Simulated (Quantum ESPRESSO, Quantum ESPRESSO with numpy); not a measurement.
```
! title: InGa3P4 (ordered alloy, x = 0.75, cubic ordering, run in its primitive cell, cell built by hand): band edges, effective masses and transport
! method: DFT PBEsol, scalar-relativistic, plane waves, GBRV ultrasoft pseudopotentials
! program: Quantum ESPRESSO 7.5 and Quantum ESPRESSO with numpy post-processing
! settings of one run: cutoff 45 Ry, 4×4×4 k-mesh, fixed occupations, SCF threshold 1.00e-11 Ry
! cost: 6 runs, 16 min in all on 4 MPI ranks of Intel Xeon Platinum 8488C (Sapphire Rapids), shared host (the runs of this entry)
! notes: The structure was built from a prototype and need not be the compound’s stable phase. The valence top is 3-fold degenerate, so holes have several branches whose masses depend on direction. Spin–orbit coupling, left out here, would split a branch off, which lowers the hole density of states and the p-type Seebeck coefficient. Semilocal functionals usually give gaps that are too small, and light masses that are too light along with them. Spin–orbit coupling is left out, which can shift and split bands of the heavier elements.
! gap: 1.186 eV, direct
! valence-band maximum: Γ
! conduction-band minimum: Γ
! electron masses (mₑ): 0.122, 0.122, 0.122
! hole masses along [100], from the top branch down (mₑ): 0.444, 0.444, 0.0944
! hole masses along [111], from the top branch down (mₑ): 1.05, 1.05, 0.0758
! Seebeck coefficient at 300 K, n-type 1e19 cm⁻³ (x, y, z): -88, -88, -88 µV/K
! Seebeck coefficient at 300 K, p-type 1e19 cm⁻³ (x, y, z): 360, 360, 360 µV/K
CELL_PARAMETERS angstrom
5.53817 0.00000 0.00000
0.00000 5.53817 0.00000
0.00000 0.00000 5.53817
ATOMIC_POSITIONS crystal
Ga 0.00000 0.00000 0.50000
Ga 0.00000 0.50000 0.00000
Ga 0.50000 0.00000 0.00000
In 0.50000 0.50000 0.50000
P 0.23986 0.23986 0.76014
P 0.23986 0.76014 0.23986
P 0.76014 0.23986 0.23986
P 0.76014 0.76014 0.76014
```

[Launcher and loader lines and one remark on files are left out of these logs.]

[Logs are printed without paths, hosts, clocks, repeated set-up lines and the standing remarks that a program may print on its own settings, such as how far it seeks lower states.]

[Hosts, paths, dates, database ids (printed as entryN), source tags and the programs' standing remarks are cut or masked in the printed files.]
